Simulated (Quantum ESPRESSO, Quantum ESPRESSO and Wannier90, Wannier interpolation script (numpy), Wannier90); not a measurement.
# 2H NiTe2 monolayer: spin Hall conductivity from Wannier functions

Aim: the intrinsic spin Hall conductivity of 2H NiTe2 monolayer and its change with filling.

Method: PBE, plane waves, spinors with spin–orbit coupling; Wannier interpolation, in Quantum ESPRESSO and Wannier90.

## 1. The structure

The cell holds 3 atoms: 1 Ni and 2 Te. Cell: a = 3.338 Å, b = 3.338 Å, c = 16.390 Å, α = 90.0°, β = 90.0°, γ = 120.0°. own sheet built from covalent radii, 13 A of vacuum; start for a relaxation. Vacuum lies along c.

 

## 2. Coarse relaxation

The built sheet is only a guess, so atoms and in-plane cell are relaxed first, cheaply: no spin–orbit coupling and a coarse mesh. The height of the cell is held.

relax.in reads:

```
&control
  calculation = 'vc-relax', prefix = 'w', outdir = './tmp', pseudo_dir = './pseudo', forc_conv_thr = 2e-03, etot_conv_thr = 1e-5, nstep = 45
/
&system
  ibrav = 0, nat = 3, ntyp = 2
  ecutwfc = 88
  occupations = 'smearing', smearing = 'fd', degauss = 0.003675
/
&electrons
  conv_thr = 1e-09, mixing_beta = 0.4, electron_maxstep = 100
/
&ions
/
&cell
  cell_dofree = '2Dxy', press_conv_thr = 2.0
/
CELL_PARAMETERS angstrom
 3.3378800000 0.0000000000 0.0000000000
 -1.6689400000 2.8906890000 0.0000000000
 0.0000000000 0.0000000000 16.3900000000
ATOMIC_SPECIES
 Ni 1.0 Ni.upf
 Te 1.0 Te.upf
ATOMIC_POSITIONS crystal
 Ni 0.0000000000 0.0000000000 0.5000000000
 Te 0.3333333300 0.6666666700 0.6035198000
 Te 0.3333333300 0.6666666700 0.3964802000
K_POINTS automatic
 6 6 1 0 0 0
```

Started as:

```console
$ OMP_NUM_THREADS=1 mpirun -n 4 pw.x -nk 4 -in relax.in > relax.out
```

Log:

```text
[excerpt: banner, timings and solver notes left out]
Program PWSCF v.7.5 starts
     bravais-lattice index     =            0
     lattice parameter (alat)  =       6.3077  a.u.
     unit-cell volume          =    1067.2045 (a.u.)^3
     number of atoms/cell      =            3
     number of atomic types    =            2
     number of electrons       =        50.00
     number of Kohn-Sham states=           30
[...]
Called by electrons:
     Called by c_bands:
     Called by *egterg:
     Called by h_psi:
                                        0.00s GPU  (    1739 calls)
     General routines
     Parallel routines
=------------------------------------------------------------------------------=
   JOB DONE.
=------------------------------------------------------------------------------=
=------------------------------------------------------------------------------=
   JOB DONE.
=------------------------------------------------------------------------------=
[key lines of the parts left out:]
!    total energy              =    -755.01833146 Ry
the Fermi energy is     2.1858 ev
convergence has been achieved in  16 iterations
```

Wall time 4.7 min (4 MPI ranks of Arm Neoverse V2, shared host); 19 min of CPU time.

Over 22 geometries the lattice constant goes from 3.338 to 3.573 Å and the thickness between the outer atoms from 3.39 to 3.08 Å; the total force ends at 0.0058 eV/Å.

## 3. Relaxation

A finer mesh and a tighter force limit carry the relaxation on; a new start also renews the basis for the changed cell.

relax.in reads:

```
&control
  calculation = 'vc-relax', prefix = 'w', outdir = './tmp', pseudo_dir = './pseudo', forc_conv_thr = 4e-04, etot_conv_thr = 1e-5, nstep = 45
/
&system
  ibrav = 0, nat = 3, ntyp = 2
  ecutwfc = 88
  occupations = 'smearing', smearing = 'fd', degauss = 0.003675
/
&electrons
  conv_thr = 1e-09, mixing_beta = 0.4, electron_maxstep = 100
/
&ions
/
&cell
  cell_dofree = '2Dxy', press_conv_thr = 0.5
/
CELL_PARAMETERS angstrom
 3.5728474319 0.0000000000 0.0000000000
 -1.7864237159 3.0941766399 0.0000000000
 0.0000000000 0.0000000000 16.3900000000
ATOMIC_SPECIES
 Ni 1.0 Ni.upf
 Te 1.0 Te.upf
ATOMIC_POSITIONS crystal
 Ni -0.0000000000 -0.0000000000 0.5000000000
 Te 0.3333333333 0.6666666667 0.5940908122
 Te 0.3333333333 0.6666666667 0.4059091878
K_POINTS automatic
 7 7 1 0 0 0
```

Log:

```text
[excerpt: banner, timings and solver notes left out]
[banner, memory and clock lines left out]
     bravais-lattice index     =            0
     lattice parameter (alat)  =       6.7517  a.u.
     unit-cell volume          =    1222.7428 (a.u.)^3
     number of atoms/cell      =            3
     number of atomic types    =            2
     number of electrons       =        50.00
     number of Kohn-Sham states=           30
[...]
total   stress  (Ry/bohr**3)                   (kbar)     P=        1.83
   0.00002345  -0.00000000   0.00000000            3.45       -0.00        0.00
  -0.00000000   0.00002345   0.00000000           -0.00        3.45        0.00
   0.00000000  -0.00000000  -0.00000950            0.00       -0.00       -1.40
     XML data file, charge density, pseudopotentials, collected wavefunctions
                                        0.00s GPU  (    1054 calls)
                                        0.00s GPU  (    1054 calls)
[key lines of the parts left out:]
!    total energy              =    -755.02531341 Ry
the Fermi energy is     1.9263 ev
convergence has been achieved in  16 iterations
```

Run time: 3.2 min. Hardware: 4 MPI ranks; 13 min of CPU time.

Over 11 geometries the lattice constant goes from 3.573 to 3.688 Å and the thickness between the outer atoms from 3.08 to 2.96 Å; the total force ends at 0.001 eV/Å.

## 4. SCF on spinors

Without spin–orbit coupling the spin Hall conductivity of a non-magnetic crystal vanishes, so the run uses two-component states. It also sets the energy scale for the windows of the Wannier step.

scf.in reads:

```
&control
  calculation = 'scf', prefix = 'w', outdir = './tmp', pseudo_dir = './pseudo'
/
&system
  ibrav = 0, nat = 3, ntyp = 2
  ecutwfc = 66
  occupations = 'smearing', smearing = 'fd', degauss = 0.003675
  nbnd = 59
  noncolin = .true., lspinorb = .true.
/
&electrons
  conv_thr = 1e-09, mixing_beta = 0.4, mixing_mode = 'plain', electron_maxstep = 100
/
CELL_PARAMETERS angstrom
 3.68820429 0.00000000 0.00000000
 -1.84410215 3.19407861 0.00000000
 0.00000000 0.00000000 16.39000000
ATOMIC_SPECIES
 Ni 1.0 Ni.upf
 Te 1.0 Te.upf
ATOMIC_POSITIONS crystal
 Ni 0.00000000 0.00000000 0.50000000
 Te 0.33333333 0.66666667 0.59020447
 Te 0.33333333 0.66666667 0.40979553
K_POINTS automatic
 5 5 1 0 0 0
```

Started as:

```console
$ OMP_NUM_THREADS=1 mpirun -n 4 pw.x -nk 4 -in scf.in > scf.out
```

Log:

```text
[excerpt: banner, timings and solver notes left out]
[banner, memory and clock lines left out]
     bravais-lattice index     =            0
     lattice parameter (alat)  =       6.9697  a.u.
     unit-cell volume          =    1302.9751 (a.u.)^3
     number of atoms/cell      =            3
     number of atomic types    =            2
     number of electrons       =        50.00
     number of Kohn-Sham states=           59
     kinetic-energy cutoff     =      66.0000  Ry
     charge density cutoff     =     264.0000  Ry
     scf convergence threshold =      1.0E-09
     mixing beta               =       0.4000
     number of iterations used =            8  plain     mixing
     Exchange-correlation= PBE
                           (   1   4   3   4   0   0   0)
     Non magnetic calculation with spin-orbit
     celldm(1)=   6.969696  celldm(2)=   0.000000  celldm(3)=   0.000000
     celldm(4)=   0.000000  celldm(5)=   0.000000  celldm(6)=   0.000000
     crystal axes: (cart. coord. in units of alat)
               a(1) = (   1.000000   0.000000   0.000000 )
               a(2) = (  -0.500000   0.866025   0.000000 )
               a(3) = (   0.000000   0.000000   4.443897 )
     reciprocal axes: (cart. coord. in units 2 pi/alat)
               b(1) = (  1.000000  0.577350 -0.000000 )
               b(2) = (  0.000000  1.154701  0.000000 )
               b(3) = (  0.000000 -0.000000  0.225028 )
     PseudoPot. # 1 for Ni read from file:
     ./pseudo/Ni.upf
     Pseudo is Norm-conserving + core correction, Zval = 18.0
     Generated using ONCVPSP code by D. R. Hamann
     PseudoPot. # 2 for Te read from file:
     ./pseudo/Te.upf
     Pseudo is Norm-conserving + core correction, Zval = 16.0
     Generated using ONCVPSP code by D. R. Hamann
     atomic species   valence    mass     pseudopotential
     Ni               18.00     1.00000     Ni( 1.00)
     Te               16.00     1.00000     Te( 1.00)
     12 Sym. Ops. (no inversion) found
   Cartesian axes
     site n.     atom                  positions (alat units)
         1        Ni     tau(   1) = (   0.0000000   0.0000000   2.2219485  )
         2        Te     tau(   2) = (  -0.0000000   0.5773503   2.6228079  )
         3        Te     tau(   3) = (  -0.0000000   0.5773503   1.8210891  )
     number of k points=     5  Fermi-Dirac smearing, width (Ry)=  0.0037
                       cart. coord. in units 2pi/alat
        k(    1) = (   0.0000000   0.0000000   0.0000000), wk =   0.0400000
[... cut ...]
   -36.3687 -36.3687 -36.3523 -36.3523 -36.3281 -36.3281 -36.3252 -36.3252
   -34.9170 -34.9170 -34.8913 -34.8913 -34.8796 -34.8796 -34.8734 -34.8734
   -34.8552 -34.8552 -34.8534 -34.8534 -11.3699 -11.3699  -9.4767  -9.4767
    -3.1942  -3.1942  -1.9750  -1.9750  -1.0884  -1.0884  -0.9370  -0.9370
    -0.7984  -0.7984   0.0142   0.0142   0.9286   0.9286   1.2902   1.2902
     1.9210   1.9210   2.1596   2.1596   3.3691   3.3691   5.7292   5.7293
     6.5104   6.5108   6.5667
          k = 0.0000 0.4619 0.0000 ( 11766 PWs)   bands (ev):
  -101.9212-101.9212 -63.6350 -63.6350 -61.5149 -61.5149 -61.3458 -61.3458
   -36.3680 -36.3680 -36.3519 -36.3519 -36.3259 -36.3259 -36.3232 -36.3232
   -34.9156 -34.9156 -34.8920 -34.8920 -34.8781 -34.8781 -34.8739 -34.8739
   -34.8516 -34.8516 -34.8494 -34.8494 -10.4961 -10.4961  -8.7033  -8.7033
    -3.9980  -3.9980  -2.5636  -2.5636  -2.1637  -2.1637  -1.1380  -1.1380
    -0.6227  -0.6227  -0.1879  -0.1879   0.0287   0.0287   0.4915   0.4915
     0.8669   0.8669   2.9579   2.9579   3.1081   3.1081   4.8577   4.8577
     6.2113   6.2113   7.2181
          k = 0.2000 0.3464 0.0000 ( 11805 PWs)   bands (ev):
  -101.9217-101.9217 -63.6372 -63.6372 -61.5168 -61.5167 -61.3481 -61.3480
   -36.3683 -36.3681 -36.3522 -36.3520 -36.3265 -36.3264 -36.3238 -36.3235
   -34.9160 -34.9159 -34.8920 -34.8917 -34.8786 -34.8783 -34.8739 -34.8736
   -34.8526 -34.8524 -34.8505 -34.8504 -10.7051 -10.7030  -8.8849  -8.8841
    -3.2652  -3.2209  -2.5598  -2.5305  -1.8399  -1.7186  -1.3154  -1.2326
    -1.2139  -1.1015  -0.2633  -0.1480   0.2547   0.2838   0.4848   0.5155
     0.8917   0.9219   2.0267   2.1577   2.8632   2.8762   5.9422   5.9794
     7.1018   7.1442   7.4550
          k = 0.2000 0.5774 0.0000 ( 11847 PWs)   bands (ev):
  -101.9221-101.9221 -63.6393 -63.6393 -61.5181 -61.5180 -61.3511 -61.3510
   -36.3680 -36.3677 -36.3522 -36.3518 -36.3256 -36.3254 -36.3229 -36.3225
   -34.9153 -34.9151 -34.8925 -34.8920 -34.8779 -34.8775 -34.8741 -34.8735
   -34.8512 -34.8508 -34.8488 -34.8487 -10.1704 -10.1654  -8.4130  -8.4118
    -4.0341  -3.9472  -2.6774  -2.5291  -2.1400  -2.0971  -1.8973  -1.7622
    -1.4255  -1.2586  -0.2648  -0.2591  -0.1292  -0.0578   0.0628   0.1354
     0.7488   0.8793   1.7782   1.8740   3.3638   3.3924   5.0727   5.1083
     6.9811   7.0103   8.0446
     the Fermi energy is     1.9135 ev
!    total energy              =    -754.64803622 Ry
     estimated scf accuracy    <          1.9E-11 Ry
     smearing contrib. (-TS)   =      -0.00236175 Ry
     internal energy E=F+TS    =    -754.64567447 Ry
     The total energy is F=E-TS. E is the sum of the following terms:
     one-electron contribution =   -2456.06930337 Ry
     hartree contribution      =    1231.05715130 Ry
     xc contribution           =    -141.29526985 Ry
     ewald contribution        =     611.66174745 Ry
     convergence has been achieved in  14 iterations
     XML data file, charge density, pseudopotentials, collected wavefunctions
                                        0.00s GPU  (     151 calls)
                                        0.00s GPU  (     151 calls)
```

The job ended after 61 s (4 MPI ranks).

This step gave:

```
Fermi energy : 1.913 eV
```

The run, held to time reversal, converged; its Fermi energy lies at 1.91 eV on this program's zero.

## 5. Reference path

A path that lies mostly off the mesh serves as the test of the interpolation.

bands.in reads:

```
&control
  calculation = 'bands', prefix = 'w', outdir = './tmp', pseudo_dir = './pseudo', verbosity = 'low'
/
&system
  ibrav = 0, nat = 3, ntyp = 2
  ecutwfc = 66
  occupations = 'smearing', smearing = 'fd', degauss = 0.003675
  nbnd = 59
  noncolin = .true., lspinorb = .true.
/
&electrons
  conv_thr = 1e-09, mixing_beta = 0.4, mixing_mode = 'plain', electron_maxstep = 100, diago_full_acc = .true.
/
CELL_PARAMETERS angstrom
 3.68820429 0.00000000 0.00000000
 -1.84410215 3.19407861 0.00000000
 0.00000000 0.00000000 16.39000000
ATOMIC_SPECIES
 Ni 1.0 Ni.upf
 Te 1.0 Te.upf
ATOMIC_POSITIONS crystal
 Ni 0.00000000 0.00000000 0.50000000
 Te 0.33333333 0.66666667 0.59020447
 Te 0.33333333 0.66666667 0.40979553
K_POINTS crystal_b
4
 0.00000000 0.00000000 0.00000000 10
 0.50000000 0.00000000 0.00000000 10
 0.33333333 0.33333333 0.00000000 10
 0.00000000 0.00000000 0.00000000 10
```

Started as:

```console
$ OMP_NUM_THREADS=1 mpirun -n 4 pw.x -nk 4 -in bands.in > bands.out
```

Log:

```text
[excerpt: banner, timings and solver notes left out]
[banner, memory and clock lines left out]
     bravais-lattice index     =            0
     lattice parameter (alat)  =       6.9697  a.u.
     unit-cell volume          =    1302.9751 (a.u.)^3
     number of atoms/cell      =            3
     number of atomic types    =            2
     number of electrons       =        50.00
     number of Kohn-Sham states=           59
     kinetic-energy cutoff     =      66.0000  Ry
     charge density cutoff     =     264.0000  Ry
     Exchange-correlation= PBE
[...]
-36.3691 -36.3691 -36.3525 -36.3525 -36.3295 -36.3295 -36.3263 -36.3263
   -34.9180 -34.9180 -34.8910 -34.8910 -34.8804 -34.8804 -34.8733 -34.8733
   -34.8571 -34.8571 -34.8557 -34.8557 -11.7789 -11.7789  -9.8425  -9.8425
    -3.5740  -3.5740  -1.1217  -1.1217  -1.0429  -1.0429  -0.7192  -0.7192
    -0.5421  -0.5421   0.1818   0.1818   0.7600   0.7600   2.7539   2.7539
     3.1545   3.1545   3.1969   3.1969   3.9165   3.9165   5.1789   5.1789
     5.9530   5.9530   6.1815
     XML data file, pseudopotentials, collected wavefunctions
                                        0.00s GPU  (     376 calls)
                                        0.00s GPU  (     376 calls)
```

The job ended after 2.6 min (4 MPI ranks; 10 min of CPU time).

## 6. Non-self-consistent run

This interface needs every point of a uniform mesh, without symmetry, and many empty states for the outer window.

nscf.in reads:

```
&control
  calculation = 'nscf', prefix = 'w', outdir = './tmp', pseudo_dir = './pseudo', verbosity = 'low'
/
&system
  ibrav = 0, nat = 3, ntyp = 2
  ecutwfc = 66
  occupations = 'smearing', smearing = 'fd', degauss = 0.003675
  nbnd = 122
  noncolin = .true., lspinorb = .true.
  nosym = .true., noinv = .true.
/
&electrons
  conv_thr = 1e-09, mixing_beta = 0.4, mixing_mode = 'plain', electron_maxstep = 100, diago_full_acc = .true.
/
CELL_PARAMETERS angstrom
 3.68820429 0.00000000 0.00000000
 -1.84410215 3.19407861 0.00000000
 0.00000000 0.00000000 16.39000000
ATOMIC_SPECIES
 Ni 1.0 Ni.upf
 Te 1.0 Te.upf
ATOMIC_POSITIONS crystal
 Ni 0.00000000 0.00000000 0.50000000
 Te 0.33333333 0.66666667 0.59020447
 Te 0.33333333 0.66666667 0.40979553
K_POINTS crystal
16
 0.0000000000 0.0000000000 0.0000000000 0.06250000
 0.0000000000 0.2500000000 0.0000000000 0.06250000
 0.0000000000 0.5000000000 0.0000000000 0.06250000
 ... (the rest of the uniform mesh)
```

Started as:

```console
$ OMP_NUM_THREADS=1 mpirun -n 4 pw.x -nk 4 -in nscf.in > nscf.out
```

Log:

```text
[excerpt: banner, timings and solver notes left out]
[banner, memory and clock lines left out]
     bravais-lattice index     =            0
     lattice parameter (alat)  =       6.9697  a.u.
     unit-cell volume          =    1302.9751 (a.u.)^3
     number of atoms/cell      =            3
     number of atomic types    =            2
     number of electrons       =        50.00
     number of Kohn-Sham states=          122
     kinetic-energy cutoff     =      66.0000  Ry
     charge density cutoff     =     264.0000  Ry
[...]
13.4378  13.4437  13.4685  13.4853  15.5059  15.5456  15.6328  15.6372
    16.3896  16.4669  16.5625  16.6212  16.7850  16.7852  17.0739  17.0845
    17.3799  17.3819  17.5154  17.5173  17.7694  17.7695  18.6333  18.6417
    19.2284  19.2316  20.0583  20.0710  20.4423  20.4486  20.5816  20.5849
    20.6377  20.6390
     the Fermi energy is     1.7727 ev
     (compare with:     1.9135 eV, computed in scf)
     XML data file, pseudopotentials, collected wavefunctions
                                        0.00s GPU  (     228 calls)
                                        0.00s GPU  (     228 calls)
```

Wall time 3.9 min (4 MPI ranks); 16 min of CPU time.

## 7. Overlaps, projections and spin matrices

Overlaps between neighbouring points give spreads and the position operator; the spin matrices serve the spin current.

pw2wan.in reads:

```
&inputpp
  outdir = './tmp', prefix = 'w', seedname = 'w'
  write_mmn = .true., write_amn = .true., write_spn = .true., spn_formatted = .true.
/
```

Started as:

```console
$ OMP_NUM_THREADS=1 mpirun -n 4 pw2wannier90.x -in pw2wan.in > pw2wannier90.out
```

Log:

```text
[excerpt: banner, timings and solver notes left out]
[banner, memory and clock lines left out]
     Reading nscf_save data
     ./tmp/w.save/
     IMPORTANT: XC functional enforced from input :
     Exchange-correlation= PBE
                           (   1   4   3   4   0   0   0)
     Any further DFT definition will be discarded
     Please, verify this is what you really want
     Reading collected, re-writing distributed wavefunctions
      Spin CASE ( non-collinear )
  Wannier mode is: standalone
  -----------------
  *** Reading nnkp
  -----------------
[...]
0.000000    0.000000    2.221949  2  1  1    1.000000
[... cut ...]
  *** Compute  A projections
  Number of local k points =       16
  AMN calculated
  ---------------
  *** Compute  M
  ---------------
  Number of local k points =       16
  MMN calculated
  ------------------
  *** Compute  Spin
  ------------------
  Number of local k points =       16
  SPIN calculated
  *** Orbital terms are not computed
  *** SHC terms are not computed
  ----------------
  *** Write bands
  ----------------
  *** Plot info is not printed
  *** Parity info is not printed
  ------------
  *** Stop pp
  ------------
     Internal routines:
     Internal routines:
```

Run time: 29 s. Hardware: 4 MPI ranks.

(Continued in part 2 of 3.)

[Logs and program files are shortened in this print: banners, set-up blocks, solver, clock and traceback lines can be left out without a mark of their own.]

[Logs are printed without paths, hosts, clocks, repeated set-up lines and the standing remarks that a program may print on its own settings, such as how far it seeks lower states.]

[Hosts, paths, dates, database ids (printed as entryN), source tags and the programs' standing remarks are cut or masked in the printed files.]

[Where a cell is said to come from a database of computed structures, the database is the Materials Project.]

[Lattice constants of own cells that a recipe calls measured were typed without a cited source.]
